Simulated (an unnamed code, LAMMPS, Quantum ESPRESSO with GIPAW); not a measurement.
# Melt-quench, DFT and GIPAW on a model aluminosilicate glass, part 3 of 3

LAMMPS, the unnamed code and Quantum ESPRESSO with GIPAW; PBE.

So far. Step 3 (Electric field gradients): Electrostatic potential energy in the ac plane at fractional y = 0.247, with atoms of Si and Al and Sr and O within 0.2 Å of it. With pseudopotentials it is smooth inside the atoms' cores, unlike the true potential.

**5. GIPAW: job nmr**

Level of this step: DFT, PBE, plane-wave PAW (pslibrary 1.0.0 recipes), scalar-relativistic, GIPAW shieldings (Quantum ESPRESSO with GIPAW).

Linear response to a magnetic field of long wavelength gives the induced current, and from it the shielding tensor of every atom at once.

Input file nmr.in:

```
&inputgipaw
  job = 'nmr'
  prefix = 'x'
  tmp_dir = './tmp/'
  restart_mode = 'from_scratch'
  verbosity = 'low'
  q_gipaw = 0.01
  spline_ps = .true.
  conv_threshold = 1.0d-12
  use_nmr_macroscopic_shape = .false.
  pawproj(1) = .true.
  pawproj(2) = .true.
  pawproj(3) = .true.
  pawproj(4) = .true.
/
```

Command:

```
$ mpirun -np 4 gipaw.x -in nmr.in > nmr.out
```

Output:

```text
[banner, memory and clock lines left out]
[a note of our patched build left out]

     Parallelizing q-star over 1 images

     IMPORTANT: XC functional enforced from input :
     Exchange-correlation= PBE
                           (   1   4   3   4   0   0   0)
     Any further DFT definition will be discarded
     Please, verify this is what you really want

     Check: negative core charge=   -0.000003
[...]
projs nearly linearly dependent: l=0  n1,n2= 1, 2  s=  0.99266918
[...]
alpha_pv=     66.3960 eV

     spline_ps is .false., expect some extrapolation errors

     q-space interpolation up to    60.00 Rydberg

     GIPAW job: nmr
     NMR macroscopic correction: no
[...]
Computing the magnetic susceptibility     isolve=0    ethr=  0.1000E-11
     Starting from scratch
     k-point #    1 of     1      pool #  1

     End of magnetic susceptibility calculation

     f-sum rule (1st term):
          -254.9750          0.2279          0.2204
             0.2356       -254.9966          0.1511
             0.2195          0.1463       -255.0133

     f-sum rule (2nd term):
            -4.7471         -0.0058         -0.0085
            -0.0057         -4.7506         -0.0051
            -0.0086         -0.0048         -4.7579

     f-sum rule (should be  -259.8045):
          -259.7221          0.2221          0.2119
             0.2299       -259.7472          0.1460
             0.2109          0.1415       -259.7711

[... susceptibilities left out ...]
     Contributions to the NMR chemical shifts: -------------------------------

     Macroscopic shape contribution in ppm:                    0.00
             0.0000          0.0000          0.0000
             0.0000          0.0000          0.0000
             0.0000          0.0000          0.0000

     Core contribution in ppm:

     Atom  1  Si  pos: (  0.339429  0.560511  0.368681)  core sigma:         837.79
     Atom  2  Si  pos: ( -0.014636  0.214393  0.966152)  core sigma:         837.79
     Atom  3  Si  pos: (  0.911257  0.203838  0.203980)  core sigma:         837.79
     Atom  4  Al  pos: (  0.334435  0.316255  0.974201)  core sigma:         766.76
     Atom  5  Al  pos: (  0.086588  0.916603  0.816355)  core sigma:         766.76
     Atom  6  Al  pos: (  0.576773  0.248949  0.347535)  core sigma:         766.76
     Atom  7  Al  pos: (  0.662359  0.326948  0.737201)  core sigma:         766.76
     Atom  8  Al  pos: (  0.931187  0.885859  0.099043)  core sigma:         766.76
     Atom  9  Al  pos: (  0.369767  0.002015  0.156673)  core sigma:         766.76
     Atom 10  Al  pos: (  0.302733  0.710537  0.029728)  core sigma:         766.76
     Atom 11  Al  pos: (  0.775132  0.732436  0.796079)  core sigma:         766.76
     Atom 12  Sr  pos: (  0.661324  0.920076  0.452081)  core sigma:        3441.03
     Atom 13  Sr  pos: (  0.133059  0.850777  0.440848)  core sigma:        3441.03
     Atom 14  Sr  pos: (  0.258181  0.219203  0.581433)  core sigma:        3441.03
     Atom 15  Sr  pos: (  0.665965  0.607534  0.114994)  core sigma:        3441.03
     Atom 16  Sr  pos: (  0.613999 -0.006454  0.975782)  core sigma:        3441.03
     Atom 17  Sr  pos: (  0.397485  0.654538  0.743633)  core sigma:        3441.03
     Atom 18  Sr  pos: (  0.904008  0.487614  0.486052)  core sigma:        3441.03
     Atom 19  O   pos: (  0.408917  0.378643  0.335806)  core sigma:         271.07
     Atom 20  O   pos: (  0.223581  0.992995  0.673476)  core sigma:         271.07
     Atom 21  O   pos: (  0.608760  0.855235  0.738488)  core sigma:         271.07
     Atom 22  O   pos: (  0.016795  0.297338  0.079743)  core sigma:         271.07
     Atom 23  O   pos: (  0.492285  0.680167  0.411926)  core sigma:         271.07
[...]
Atom 43  O   pos: (  0.136136  0.308937  0.875923)  core sigma:         271.07

     Bare contribution in ppm:

[...]
Atom 19  O   pos: (  0.408917  0.378643  0.335806)  Total sigma:         170.32
[...]
O      19    anisotropy:     48.53    eta:    0.6019
[...]
Atom 20  O   pos: (  0.223581  0.992995  0.673476)  Total sigma:          34.70
[...]
O      20    anisotropy:   -171.27    eta:    0.5920
[...]
Atom 21  O   pos: (  0.608760  0.855235  0.738488)  Total sigma:          -7.98
[...]
O      21    anisotropy:   -197.09    eta:    0.3448
[...]
Atom 22  O   pos: (  0.016795  0.297338  0.079743)  Total sigma:         180.90
[...]
O      22    anisotropy:     69.29    eta:    0.1667
[...]
Atom 23  O   pos: (  0.492285  0.680167  0.411926)  Total sigma:          98.96
[...]
O      23    anisotropy:     65.02    eta:    0.7116
[...]
Atom 24  O   pos: (  0.230408  0.636610  0.219845)  Total sigma:         161.05
[...]
O      24    anisotropy:    -45.54    eta:    0.4040
[...]
Atom 25  O   pos: (  0.798088  0.763904  1.011075)  Total sigma:         150.02
[...]
O      25    anisotropy:    101.62    eta:    0.4741
[...]
Atom 26  O   pos: (  0.838940  0.021672  0.159205)  Total sigma:         156.40
[...]
O      26    anisotropy:    -25.81    eta:    0.8918
[...]
Atom 27  O   pos: (  0.474844  0.058048  0.341300)  Total sigma:         167.81
[...]
O      27    anisotropy:     38.18    eta:    0.5180
[...]
Atom 28  O   pos: (  0.934096  0.781711  0.657429)  Total sigma:         161.94
[...]
O      28    anisotropy:    -26.27    eta:    0.5944
[...]
Atom 29  O   pos: (  0.170512  0.756960  0.930138)  Total sigma:         159.32
[...]
O      29    anisotropy:     55.18    eta:    0.9525
[...]
Atom 30  O   pos: (  0.138234  0.974144  0.173454)  Total sigma:         144.31
[...]
O      30    anisotropy:    -68.70    eta:    0.7979
[...]
Atom 31  O   pos: (  0.677023  0.258930  0.535909)  Total sigma:         180.47
[...]
O      31    anisotropy:    -19.81    eta:    0.7828
[...]
Atom 32  O   pos: (  0.461767  0.296927  0.799902)  Total sigma:         175.87
[...]
O      32    anisotropy:     22.94    eta:    0.8271
[...]
Atom 33  O   pos: (  0.010814  0.250325  0.407389)  Total sigma:         122.16
[...]
O      33    anisotropy:     65.88    eta:    0.9490
[...]
Atom 34  O   pos: (  0.212991  0.554786  0.526248)  Total sigma:          77.30
[...]
O      34    anisotropy:    -79.61    eta:    0.8607
[...]
Atom 35  O   pos: (  0.010866  0.018508  0.954667)  Total sigma:         175.33
[...]
O      35    anisotropy:     44.52    eta:    0.7958
[...]
Atom 36  O   pos: (  0.801893  0.217553  0.857619)  Total sigma:         179.71
[...]
O      36    anisotropy:    -50.84    eta:    0.6787
[...]
Atom 37  O   pos: (  0.717124  0.532373  0.741169)  Total sigma:         172.35
[...]
O      37    anisotropy:    -63.03    eta:    0.2163
[...]
Atom 38  O   pos: (  0.450355  0.868083  0.067922)  Total sigma:         148.57
[...]
O      38    anisotropy:    -42.35    eta:    0.5492
[...]
Atom 39  O   pos: (  0.741758  0.321192  0.218209)  Total sigma:         159.12
[...]
O      39    anisotropy:     69.00    eta:    0.5834
[...]
Atom 40  O   pos: (  0.869693  0.760140  0.273066)  Total sigma:          30.19
[...]
O      40    anisotropy:   -152.25    eta:    0.7146
[...]
Atom 41  O   pos: (  0.409722  0.162509  0.019263)  Total sigma:         177.40
[...]
O      41    anisotropy:    -43.41    eta:    0.9761
[...]
Atom 42  O   pos: (  0.382818  0.519012  1.035204)  Total sigma:         142.41
[...]
O      42    anisotropy:     69.55    eta:    0.6937
[...]
Atom 43  O   pos: (  0.136136  0.308937  0.875923)  Total sigma:         190.46
[...]
O      43    anisotropy:     54.28    eta:    0.1735
[...]
```

This build of gipaw.x prints that it isn't audited and that its numbers are no references by themselves.

The f-sum rule, a check on cutoff and mesh, is missed by at most 0.082 electrons on its diagonal, or 0.002 an atom. Its off-diagonal terms don't vanish on a single k-point.

**6. NMR parameters atom by atom**

To read the numbers as a spectroscopist would, each atom is sorted by its first and second neighbours.

Shifts follow from reference lines fitted to measured solids with this functional and these files. 29Si: δ = (307.6 − σ) / 1.246, zero at TMS, fitted to 11 measured sites in Al2Si2O5(OH)4, Al2SiO5, BaSiO3, Li2Si2O5, LiAlSi2O6, Mg3Si4O10(OH)2, Na2Si2O5, SiO2 and SrLi2SiO4 and others, with a scatter of 1.4 ppm (standard error over the points kept); 27Al: δ = (560.1 − σ) / 0.902, zero at aqueous Al3+, fitted to 7 measured sites in Al2O3, Al2PO4(OH)3, Al2SiO5, AlOOH, AlPO4 and Na2Al2B2O7, with a scatter of 4.0 ppm (standard error over the points kept). Those crystals were relaxed in atoms and cell by the unnamed code on the PAW set used for this model (soft_1). The σ that goes into the lines is σ_iso plus the shape term of a spherical sample, 7.9 ppm here. The silicon line rests on four-coordinate oxides alone. Of the shifts, some of 27Al (fitted from 12.6 to 70.3 ppm) lie beyond the fitted range, where the error can exceed the scatter.

The shieldings hold no macroscopic shape term. Neighbours count within bond cut-offs, each next neighbour once, also across a shared edge; Qn counts bridges to any network cation, and angles are those at anions between two network cations; modifiers count anions within a fixed reach (Li 2.6, Na and Ca 3.0, Sr 3.2, Ba 3.4, K 3.45 Å to O), and bonds to H stay out of an anion's mean; (×n) marks like atoms. Qn is a tetrahedron with n bridging anions; a number in brackets is a coordination number. C_Q is for 27Al, 17O and 87Sr.

```tsv
atom	surroundings	further	mean bond (Å)	bridge angle (°)	σ_iso (ppm)	span (ppm)	δ_iso (ppm)	C_Q (MHz)	η_Q
Si1	Q2	next 2 Al	1.642	137	397.0	18.1	-78.1	-	-
Si2	Q4	next 3 Al, 1 Si	1.643	136	408.2	33.3	-87.1	-	-
Si3	Q3	next 2 Al, 1 Si	1.654	125	403.2	87.9	-83.1	-	-
Al4	Al[4]	next 3 Al, 1 Si	1.788	138	489.1	48.3	69.8	-7.03	0.23
Al5	Al[4]	next 2 Al, 1 Si	1.778	131	480.2	43.9	79.7	5.85	0.93
Al6	Al[4]	next 2 Al, 2 Si	1.778	132	483.1	32.2	76.6	-5.78	0.89
Al7	Al[4]	next 3 Al, 1 Si	1.754	151	486.7	19.1	72.5	2.82	0.75
Al8	Al[4]	next 2 Al, 1 Si	1.812	145	496.8	48.9	61.3	-8.20	0.12
Al9	Al[4]	next 4 Al	1.794	136	484.8	28.2	74.7	-5.08	0.41
Al10	Al[4]	next 3 Al, 1 Si	1.785	130	485.2	59.4	74.2	-11.28	0.59
Al11	Al[4]	next 3 Al	1.780	140	478.8	21.2	81.3	-2.98	0.46
Sr12	Sr[7]	-	2.765	-	2908	202	-	33.5	0.80
Sr13	Sr[6]	-	2.531	-	2672	372	-	-112.1	0.24
Sr14	Sr[7]	-	2.667	-	2863	247	-	-69.2	0.82
Sr15	Sr[6]	-	2.619	-	2842	219	-	-70.1	0.88
Sr16	Sr[7]	-	2.678	-	2822	275	-	-53.3	0.90
Sr17	Sr[8]	-	2.746	-	2779	228	-	50.5	0.93
Sr18	Sr[7]	-	2.715	-	2903	132	-	72.9	0.26
O19	bridging Al-O-Si	near 1 Sr	1.687	146	170.3	-	-	-3.85	0.44
O20	non-bridging Al-O	near 3 Sr	1.746	-	34.7	-	-	1.54	0.36
O21	non-bridging Al-O	near 3 Sr	1.767	-	-8.0	-	-	-1.24	0.67
O22	bridging Si-O-Si	-	1.654	131	180.9	-	-	-5.50	0.31
O23	non-bridging Si-O	near 3 Sr	1.637	-	99.0	-	-	-2.39	0.80
O24	bridging Al-O-Si	near 1 Sr	1.712	127	161.0	-	-	-4.08	0.41
O25	bridging Al-O-Al	near 2 Sr	1.798	149	150.0	-	-	-3.08	0.26
O26	bridging Al-O-Si	near 2 Sr	1.739	125	156.4	-	-	-3.47	0.27
O27	bridging Al-O-Al	near 2 Sr	1.795	118	167.8	-	-	-2.42	0.73
O28	bridging Al-O-Al	near 3 Sr	1.804	104	161.9	-	-	1.99	0.31
O29	bridging Al-O-Al	near 1 Sr	1.746	148	159.3	-	-	-2.70	0.51
O30	bridging Al-O-Al	near 1 Sr	1.783	160	144.3	-	-	-3.84	0.36
O31	bridging Al-O-Al	near 2 Sr	1.755	145	180.5	-	-	-2.41	0.30
O32	bridging Al-O-Al	near 3 Sr	1.765	141	175.9	-	-	-1.87	0.90
O33	non-bridging Si-O	near 2 Sr	1.611	-	122.2	-	-	-3.34	0.54
O34	non-bridging Si-O	near 4 Sr	1.663	-	77.3	-	-	-2.69	0.47
O35	bridging Al-O-Si	-	1.708	139	175.3	-	-	-4.24	0.48
O36	bridging Al-O-Si	near 1 Sr	1.703	153	179.7	-	-	-4.55	0.45
O37	bridging Al-O-Al	near 2 Sr	1.761	166	172.4	-	-	-2.33	0.60
O38	bridging Al-O-Al	near 2 Sr	1.813	107	148.6	-	-	2.31	0.86
O39	bridging Al-O-Si	near 2 Sr	1.763	118	159.1	-	-	-3.43	0.84
O40	non-bridging Al-O	near 4 Sr	1.838	-	30.2	-	-	-2.16	0.24
O41	bridging Al-O-Al	near 1 Sr	1.764	158	177.4	-	-	-3.23	0.26
O42	bridging Al-O-Al	near 2 Sr	1.802	135	142.4	-	-	-2.70	0.32
O43	bridging Al-O-Si	near 1 Sr	1.732	119	190.5	-	-	-3.62	0.93
```

Gathered by surroundings (P_Q = |C_Q| (1 + η²/3)^½):

```tsv
nucleus	surroundings	atoms	scale	mean (ppm)	range (ppm)	mean P_Q (MHz)
29Si	Q2	1	δ_iso	-78.1	-	-
29Si	Q3	1	δ_iso	-83.1	-	-
29Si	Q4	1	δ_iso	-87.1	-	-
27Al	Al[4]	8	δ_iso	73.8	61.3 to 81.3	6.47
17O	non-bridging Al-O	3	σ_iso	19.0	-8.0 to 34.7	1.69
17O	non-bridging Si-O	3	σ_iso	99.5	77.3 to 122.2	2.98
17O	bridging Al-O-Al	11	σ_iso	161.9	142.4 to 180.5	2.73
17O	bridging Al-O-Si	7	σ_iso	170.3	156.4 to 190.5	4.10
17O	bridging Si-O-Si	1	σ_iso	180.9	-	5.58
87Sr	Sr[6]	2	σ_iso	2757	2672 to 2842	95.88
87Sr	Sr[8]	1	σ_iso	2779	-	57.39
87Sr	Sr[7]	4	σ_iso	2874	2822 to 2908	61.85
```

Simulated spectrum: 29Si MAS at 10 kHz, 23.5 T (198.9 MHz), lines broadened by 4 ppm; rigid lattice, with dipolar and J couplings left out.

δ (ppm), intensity and a bar:
```
    -12.8       0.00 
    -16.8       0.00 
    -20.8       0.00 
    -24.9       0.00 
    -28.9       0.00 
    -32.9       0.04 #
    -36.9       0.00 
    -41.0       0.00 
    -45.0       0.00 
    -49.0       0.00 
    -53.0       0.00 
    -57.1       0.00 
    -61.1       0.00 
    -65.1       0.01 
    -69.1       0.02 
    -73.2       0.05 ##
    -77.2       0.83 #########################
    -78.2       0.96 #############################
    -81.2       0.67 ####################
    -83.2       0.95 #############################
    -85.2       0.88 ##########################
    -86.9       1.00 ##############################
    -89.3       0.44 #############
    -93.3       0.03 #
    -97.3       0.01 
   -101.3       0.01 
   -105.4       0.00 
   -109.4       0.00 
   -113.4       0.00 
   -117.5       0.00 
   -121.5       0.00 
   -125.5       0.00 
   -129.5       0.00 
   -133.6       0.04 #
   -137.6       0.00 
   -141.6       0.00 
   -145.6       0.00 
   -149.7       0.00 
   -153.4       0.00
```

Well-separated maxima, weaker and overlapping ones left out (ppm: height): -78.2: 0.96, -83.2: 0.95, -86.9: 1.00. Spinning sidebands lie 50 ppm apart.

Simulated spectrum: 27Al fast MAS, 14.1 T (156.6 MHz), central transition to second order, lines broadened by 4 ppm; rigid lattice, with dipolar and J couplings and satellite transitions left out.

δ (ppm), intensity and a bar:
```
    100.6       0.00 
     96.9       0.00 
     93.3       0.00 
     89.6       0.01 
     85.9       0.02 #
     82.2       0.15 #####
     78.9       0.51 ###############
     78.5       0.51 ###############
     74.9       0.34 ##########
     71.2       0.88 ##########################
     69.7       1.00 ##############################
     67.5       0.87 ##########################
     63.8       0.58 #################
     60.2       0.33 ##########
     56.5       0.31 #########
     52.8       0.32 #########
     49.1       0.21 ######
     45.5       0.16 #####
     41.8       0.15 ####
     38.1       0.16 #####
     34.4       0.12 ####
     30.7       0.08 ##
     27.1       0.05 ##
     23.4       0.04 #
     19.7       0.03 #
     16.0       0.02 #
     12.4       0.02 #
      8.7       0.02 
      5.0       0.01 
      1.3       0.01 
     -2.3       0.01 
     -6.0       0.00 
     -9.7       0.00 
    -13.4       0.00 
    -17.1       0.00 
    -20.7       0.00 
    -24.4       0.00 
    -27.8       0.00
```

Well-separated maxima, weaker and overlapping ones left out (ppm: height): 78.9: 0.51, 69.7: 1.00.

**7. Outcome**

- non-bridging anions per network cation: 0.55
- 29Si in Q2: 1 atom, mean δ_iso -78.1 ppm
- 29Si in Q3: 1 atom, mean δ_iso -83.1 ppm
- 29Si in Q4: 1 atom, mean δ_iso -87.1 ppm
- 27Al, Al with 4 neighbours: 8 atoms, mean δ_iso 73.8 ppm, mean P_Q 6.47 MHz
- 17O, non-bridging Al-O: 3 atoms, mean σ_iso 19.0 ppm, mean P_Q 1.69 MHz
- 17O, non-bridging Si-O: 3 atoms, mean σ_iso 99.5 ppm, mean P_Q 2.98 MHz
- 17O, bridging Al-O-Al: 11 atoms, mean σ_iso 161.9 ppm, mean P_Q 2.73 MHz
- 17O, bridging Al-O-Si: 7 atoms, mean σ_iso 170.3 ppm, mean P_Q 4.10 MHz
- 17O, bridging Si-O-Si: 1 atom, mean σ_iso 180.9 ppm, mean P_Q 5.58 MHz
- 87Sr, Sr with 6 neighbours: 2 atoms, mean σ_iso 2757 ppm, mean P_Q 95.88 MHz
- 87Sr, Sr with 8 neighbours: 1 atom, mean σ_iso 2779 ppm, mean P_Q 57.39 MHz
- 87Sr, Sr with 7 neighbours: 4 atoms, mean σ_iso 2874 ppm, mean P_Q 61.85 MHz

In words: The 43 atoms fall into 12 classes of surroundings; 29Si covers δ_iso -87.1 to -78.1 ppm over Q2, Q3 and Q4. The mean 29Si shift falls with the number of bridging anions, by 4 to 5 ppm per bridge from Q2 to Q4, the order on which Qn assignments rest, though with so few atoms angles weigh in as well. Non-bridging oxygens have smaller couplings than bridging ones (mean P_Q 2.3 against 3.4 MHz), as their bonds to the modifiers are more ionic. Al-O-Si bridges have a mean P_Q of 4.1 MHz and Si-O-Si bridges 5.6 MHz, the drop that parts them in ¹⁷O MQMAS. The 87Sr shift (read from the shieldings) falls as the mean bond lengthens (correlation -0.71 over 7 atoms). The cell grew by 2.7 % in volume. A cell this small, quenched at 100 K/ps, samples local units but gives no reliable shares of them. Strain and the lack of motion tend to raise the couplings of tetrahedral and modifier sites above measured ones. Non-bridging oxygen on aluminium is rare in real glasses unless modifiers are in large excess, and a fast quench makes more of it. In tests on four oxide crystals this set-up gave field gradients 4 to 9 % above those of a second PAW code at oxygen, and 6 % below at Al in corundum. Semilocal functionals place the empty d states of Sr too low, which deshields neighbouring O and F too much. The response used a single k-point, (¼, ¼, ¼). In tests on three oxide cells of about 25 atoms that left errors of 1 to 3.5 ppm on Si and Al, under 1 ppm on B, Li and H and 5 to 12 ppm on O (r.m.s., against a shifted 2×2×2 mesh); other nuclei were not tested. Spans missed by up to 10 ppm on Si and Al and by tens of ppm on O, so none are given for anions.

[Banner, clock, file and message-heading lines were taken out of the pw.x and gipaw.x logs.]

[Logs are printed without paths, hosts, clocks, repeated set-up lines and the standing remarks that a program may print on its own settings, such as how far it seeks lower states.]

[Hosts, paths, dates, database ids (printed as entryN), source tags and the programs' standing remarks are cut or masked in the printed files.]

[Where a shifted k mesh is named, it is that of the shielding runs; field gradients and relaxations by the unnamed code can have run on the unshifted mesh.]

[This study's Quantum ESPRESSO runs used a patched development version (8.0dev).]
